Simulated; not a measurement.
# MoS2 monolayer (1T) under uniaxial strain along the armchair direction, normal to a, with the width clamped, part 2 of 2

Wanted: the shifts of the zone-centre modes of MoS2 monolayer (1T) with strain.

DFT PBEsol, scalar-relativistic, plane waves, PAW; PAW set soft_1.

So far. Step 4 (Tight relaxation): The largest force component left is 0.63 meV/Å, within the tolerances set. Step 5 (Modes at rest): Before it was imposed, the acoustic sum rule was missed by 1.6e-4 eV/Å². Small misses are needed for a sound result but don't prove that mesh and cutoff are converged. The lowest optical mode is real, 242 cm⁻¹.

## 6. Relaxation of a member: uniaxial strain of +5 % along the armchair direction, normal to a, with the width clamped

The cell takes a uniaxial strain of +5 % along the armchair direction, normal to a, with the width clamped. The cell is held, and the atoms relax in it.

input.yaml

```yaml
crystal:
  lattice:
    - [3.112039593, 0.0, 0.0]
    - [-1.5560197965, 2.8298606126, 0.0]
    - [0.0, 0.0, 29.504]
  atoms:
    - { symbol: Mo, position: [0.0, 0.0, 0.3389370933] }
    - { symbol: S, position: [0.328841057, 0.657682114, 0.3921741988] }
    - { symbol: S, position: [0.671158943, 0.342317886, 0.2856999878] }
  periodic: [true, true, false]
kpoints:
  mp_grid: { grid: [15, 15, 1] }
hamiltonian:
  xc: pbesol
  pseudopotentials: { kind: paw, paw: { folder: soft_1 }, xc_functional: pbe }
scf:
  occupations: { method: methfessel_paxton, width: 0.2 }
output:
  forces: true
  stress: true
  eigenvalues: true
relax:
  adjacent_minimum: "off"
  f_tol: 0.001
  max_steps: 60
```

The run is started by

```sh
$ dft run input.yaml --threads 4 --pin off --max-ram 16384MiB --backend cpu --events-out ev --progress --plain --runs-dir out
```

Run time: 14 s. Hardware: 4 threads of Arm Neoverse V2, shared host; peak memory 0.66 GiB.

Step by step:

```csv
step,energy less that of the first step (eV),largest force component (eV/Å)
1,0.0000,0.1266
2,-0.0013,0.0321
3,-0.0013,0.0029
4,-0.0013,0.0004
```

The run keeps the 4 symmetry operations that it works with, so distortions that break them were not tested.

The atoms that moved most (Å):

```csv
atom,dx,dy,dz,length
S3,0.000,0.006,0.009,0.010
S2,0.000,-0.006,-0.009,0.010
```

The relaxed structure:

```xyz
3
Lattice="3.1120 0.0000 0.0000 -1.5560 2.8299 0.0000 0.0000 0.0000 29.5040" Properties=species:S:1:pos:R:3
Mo    0.0000    0.0000   10.0000
S     0.0000    1.8554   11.5621
S     1.5560    0.9745    8.4379
```

Numbers from this step:

```yaml
area_per_atom: 2.936 Å²
```

The largest force component left is 0.40 meV/Å.

## 7. Modes of this member: uniaxial strain of +5 % along the armchair direction, normal to a, with the width clamped

The zone-centre modes follow for uniaxial strain of +5 % along the armchair direction, normal to a, with the width clamped.

input.yaml, the sections that differ from step 6:

```yaml
crystal:
  lattice:
    - [3.112039593, 0.0, 0.0]
    - [-1.5560197965, 2.8298606126, 0.0]
    - [0.0, 0.0, 29.504]
  atoms:
    - { symbol: Mo, position: [0.0, 0.0, 0.3389370933] }
    - { symbol: S, position: [0.3278195141, 0.6556390283, 0.3918817599] }
    - { symbol: S, position: [0.6721804859, 0.3443609717, 0.2859924267] }
  periodic: [true, true, false]
output:
  eigenvalues: true
phonons:
  method: dfpt
# kpoints, hamiltonian, scf: as in step 6
# relax: removed
```

It took 74 s on 4 threads; peak memory 1.2 GiB; 4.7 min of CPU time.

Numbers from this step:

```yaml
sum_rule_residual_before_enforcement: 2.22e-5 eV/Å²
point_group: 2/m
highest_optical_mode_at_the_zone_centre_no_lo_to_term: 400.8 cm⁻¹
lowest_optical_zone_centre_mode: 178.3 cm⁻¹
```

Patterns of degenerate modes are one choice out of their space. The modes at Γ (shares of kinetic energy by element, %):

```csv
mode,frequency (cm⁻¹),symmetry,Mo %,S %
1,0.0,acoustic,60,40
2,0.0,acoustic,60,40
3,0.0,acoustic,60,40
4,178.3,Bu,40,60
5,243.1,Au,40,60
6,258.7,Ag,0,100
7,261.8,Bg,0,100
8,357.1,Ag,0,100
9,400.8,Bu,40,60
```

Displacements in mode 4 (178.3 cm⁻¹), the largest set to 1:
```
Mo1  0.00  0.67  0.04
S2   0.00 -1.00 -0.06
S3   0.00 -1.00 -0.06
```

Displacements in mode 9 (400.8 cm⁻¹), the largest set to 1:
```
Mo1  0.00 -0.04  0.67
S2   0.00  0.06 -1.00
S3   0.00  0.06 -1.00
```

The lowest optical mode is real, 178 cm⁻¹, and the highest lies at 400.8 cm⁻¹.

## 8. Relaxation of a member: uniaxial strain of -3 % along the armchair direction, normal to a, with the width clamped

The cell takes a uniaxial strain of -3 % along the armchair direction, normal to a, with the width clamped. The cell is held, and the atoms relax in it.

input.yaml, the sections that differ from step 7:

```yaml
crystal:
  lattice:
    - [3.112039593, 0.0, 0.0]
    - [-1.5560197965, 2.6142521847, 0.0]
    - [0.0, 0.0, 29.504]
  atoms:
    - { symbol: Mo, position: [0.0, 0.0, 0.3389370933] }
    - { symbol: S, position: [0.3356763018, 0.6713526035, 0.3939246896] }
    - { symbol: S, position: [0.6643236982, 0.3286473965, 0.283949497] }
  periodic: [true, true, false]
output:
  forces: true
  stress: true
  eigenvalues: true
relax:
  adjacent_minimum: "off"
  f_tol: 0.001
  max_steps: 60
# kpoints, hamiltonian, scf: as in step 7
# phonons: removed
```

Elapsed: 14 s, on 4 threads; peak memory 0.64 GiB.

Step by step:

```csv
step,energy less that of the first step (eV),largest force component (eV/Å)
1,0.0000,0.1234
2,-0.0012,0.0269
3,-0.0012,0.0015
4,-0.0012,0.0001
```

The run keeps the 4 symmetry operations that it works with, so distortions that break them were not tested.

The relaxed structure:

```
Mo S
1.0
     3.11204    0.00000    0.00000
    -1.55602    2.61425    0.00000
     0.00000    0.00000   29.50400
Mo S
1 2
Direct
  0.00000 0.00000 0.33894
  0.33689 0.67379 0.39417
  0.66311 0.32621 0.28371
```

Numbers from this step:

| Item | Value |
| --- | --- |
| area per atom | 2.712 Å² |

The largest force component left is 0.13 meV/Å.

## 9. Modes of this member: uniaxial strain of -3 % along the armchair direction, normal to a, with the width clamped

The zone-centre modes follow for uniaxial strain of -3 % along the armchair direction, normal to a, with the width clamped.

input.yaml, the sections that differ from step 8:

```yaml
crystal:
  lattice:
    - [3.112039593, 0.0, 0.0]
    - [-1.5560197965, 2.6142521847, 0.0]
    - [0.0, 0.0, 29.504]
  atoms:
    - { symbol: Mo, position: [0.0, 0.0, 0.3389370933] }
    - { symbol: S, position: [0.3368947415, 0.673789483, 0.3941651344] }
    - { symbol: S, position: [0.6631052585, 0.326210517, 0.2837090522] }
  periodic: [true, true, false]
output:
  eigenvalues: true
phonons:
  method: dfpt
# kpoints, hamiltonian, scf: as in step 8
# relax: removed
```

The job ended after 69 s (4 threads; peak memory 1.2 GiB; 4.4 min of CPU time).

Numbers from this step:

- sum-rule residual before enforcement: 2.15e-5 eV/Å²
- highest optical mode at the zone centre (no LO-TO term): 401.5 cm⁻¹
- lowest optical zone-centre mode: 246.0 cm⁻¹

Patterns of degenerate modes are one choice out of their space. Modes at Γ, with each element's share of the kinetic energy:

```csv
mode,frequency (cm⁻¹),symmetry,Mo %,S %
1,0.0,acoustic,60,40
2,0.0,acoustic,60,40
3,0.0,acoustic,60,40
4,246.0,Au,40,60
5,264.7,Bg,0,100
6,268.1,Ag,0,100
7,269.0,Bu,40,60
8,380.0,Ag,0,100
9,401.5,Bu,40,60
```

The lowest optical mode is real, 246 cm⁻¹, and the highest lies at 401.5 cm⁻¹.

## 10. All members side by side

The members are set side by side, also those not shown above.

Energies are extrapolated to zero smearing, and E0 is that at rest; the cell is clamped and the atoms are relaxed; all runs use 15×15×1 k points and Methfessel-Paxton smearing of 0.2 eV. State of the crystal along the series:

```csv
strain (%),E - E0 (meV/atom)
-3,9.406
-2,3.827
-1,0.8281
0,0
1,0.9327
2,3.405
3,7.265
4,12.42
5,18.89
```

Optical modes are counted from below at rest and tracked from member to member by their patterns, and modes that stay within 0.3 cm⁻¹ of each other stand once; labels, where given, are those at rest, then, where named, those of the strained cell; the cell is clamped and the atoms are relaxed; all runs use 15×15×1 k points and Methfessel-Paxton smearing of 0.2 eV. Optical modes along the series:

```csv
strain (%),optical mode 1 Eu to Bu single part (cm⁻¹),optical mode 2 Eu to Au single part (cm⁻¹),optical mode 3 Eg to Ag single part (cm⁻¹),optical mode 4 Eg to Bg single part (cm⁻¹),optical mode 5 A1g to Ag (cm⁻¹),optical mode 6 A2u to Bu (cm⁻¹)
-3,269,246,268.1,264.7,380,401.5
-2,261.2,247,266.4,264.1,375.5,401
-1,252.1,245.4,264.7,263.6,369.2,400.8
0,241.9,241.9,263.1,263.1,363.7,401.4
1,229.2,238.3,261.7,262.5,360.4,402.1
2,214.6,236.4,260.6,261.9,358.3,402.6
3,200.9,237.2,259.9,261.5,357,402.7
4,189.3,240.1,259.3,261.6,356.9,402.2
5,178.3,243.1,258.7,261.8,357.1,400.8
```

Value and slope at zero strain of a cubic (a lower polynomial where under five rows exist) through the rows within 2 % of rest. Slopes at rest:

```csv
mode,frequency (cm⁻¹),shift per percent of strain (cm⁻¹)
optical mode 1 Eu to Bu single part,241.8,-11.38
optical mode 2 Eu to Au single part,241.9,-3.82
optical mode 3 Eg to Ag single part,263.1,-1.54
optical mode 4 Eg to Bg single part,263.1,-0.52
optical mode 5 A1g to Ag,363.9,-4.46
optical mode 6 A2u to Bu,401.3,0.71
```

## 11. Summary of results

```json
{
  "members": "9",
  "highest optical mode at the zone centre (no LO-TO term), at rest": "401.4 cm⁻¹",
  "optical mode 3 Eg to Ag single part, shift per percent": "-1.54 cm⁻¹",
  "optical mode 4 Eg to Bg single part, shift per percent": "-0.52 cm⁻¹",
  "optical mode 5 A1g to Ag, shift per percent": "-4.46 cm⁻¹",
  "optical mode 6 A2u to Bu, shift per percent": "0.71 cm⁻¹"
}
```

**Reading.** The strain lowers the symmetry: the level at 263.1 cm⁻¹ splits, into 258.7 and 261.8 cm⁻¹ at +5 %. Within 2 % of rest optical mode 2 Eu to Au single part, optical mode 5 A1g to Ag and optical mode 6 A2u to Bu bend away from a straight line, so a single slope holds only near rest. The fastest shift in the table of slopes is -11.4 cm⁻¹ for each percent (optical mode 1 Eu to Bu single part). The width is clamped, so the contraction across the strain that a free sheet shows is left out. These are harmonic frequencies at zero temperature: anharmonic shifts, linewidths and thermal expansion are left out. With no gap, or one that is small against the smearing, the frequencies hang on the k mesh and the smearing, most of all near Kohn anomalies. A semilocal functional can close a gap that the real compound would have, so the metallic treatment may be an artefact of the level. The starting cell was built on a prototype and not taken from a measurement. The PAW files were made for PBE; the program adapts parts of them to the functional of the run, but their partial waves stay those of PBE, an approximation that was not tested in this session. Only the zone centre was solved, so an instability at another wavevector cannot show here.

[Logs are printed without paths, hosts, clocks, repeated set-up lines and the standing remarks that a program may print on its own settings, such as how far it seeks lower states.]

[Hosts, paths, dates, database ids (printed as entryN), source tags and the programs' standing remarks are cut or masked in the printed files.]
